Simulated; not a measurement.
System: Rh wire along [100], 24 atoms a period.

The cell holds 24 atoms: 24 Rh. Cell: a = 16.375 Å, b = 16.375 Å, c = 3.813 Å, α = 90.0°, β = 90.0°, γ = 90.0°. Vacuum lies along a and b. The structure's axis is c.

```xyz
24
Lattice="16.3750 0.0000 0.0000 0.0000 16.3750 0.0000 0.0000 0.0000 3.8125" Properties=species:S:1:pos:R:3
Rh    3.5691    7.2753    0.0000
Rh    5.3960    5.3960    0.0000
Rh    5.3303    9.1798    0.0000
Rh    7.2753    3.5691    0.0000
Rh    7.2476    7.2476    0.0000
Rh    7.1952   11.0447    0.0000
Rh    9.1798    5.3303    0.0000
Rh    9.1274    9.1274    0.0000
Rh    9.0997   12.8059    0.0000
Rh   11.0447    7.1952    0.0000
Rh   10.9790   10.9790    0.0000
Rh   12.8059    9.0997    0.0000
Rh    3.5691    9.0997    1.9063
Rh    5.3303    7.1952    1.9063
Rh    5.3960   10.9790    1.9063
Rh    7.1952    5.3303    1.9063
Rh    7.2476    9.1274    1.9063
Rh    7.2753   12.8059    1.9063
Rh    9.0997    3.5691    1.9063
Rh    9.1274    7.2476    1.9063
Rh    9.1798   11.0447    1.9063
Rh   10.9790    5.3960    1.9063
Rh   11.0447    9.1798    1.9063
Rh   12.8059    7.2753    1.9063
```

Method: DFT PBE, plane waves, PAW; bands of a perfect wire; PAW set soft_1. Run with cutoff 420 eV, 1×1×21 k-mesh, Fermi-Dirac occupations, smearing width 0.05 eV, PAW set soft 1.

Question: Give the electronic bands at this level of theory.

An even count of 408 valence electrons could fill 204 bands, but bands overlap in energy here, so the system is a metal. Of the bands kept, 4 cross the Fermi level on this path.

The electronic bands at the labelled points (eV, zero at the Fermi level; # counts the bands kept):

| point | #50 | #51 | #52 | #53 | #54 | #55 | #56 | #57 |
| --- | --- | --- | --- | --- | --- | --- | --- | --- |
| Γ | -0.03 | -0.02 | -0.02 | 0.07 | 0.10 | 0.14 | 0.14 | 0.16 |
| halfway | -0.19 | -0.10 | -0.10 | -0.05 | -0.05 | -0.03 | 0.00 | 0.00 |
| Z | -0.27 | -0.27 | -0.17 | -0.17 | 0.10 | 0.10 | 0.11 | 0.11 |

Run time: 8.5 min on 4 threads of Arm Neoverse V1, shared host (SCF, bands and DOS, PBE, Rh, 24 atoms, k-mesh 1×1×21, cutoff 420 eV).

[Logs are printed without paths, hosts, clocks, repeated set-up lines and the standing remarks that a program may print on its own settings, such as how far it seeks lower states.]

[Hosts, paths, dates, database ids (printed as entryN), source tags and the programs' standing remarks are cut or masked in the printed files.]
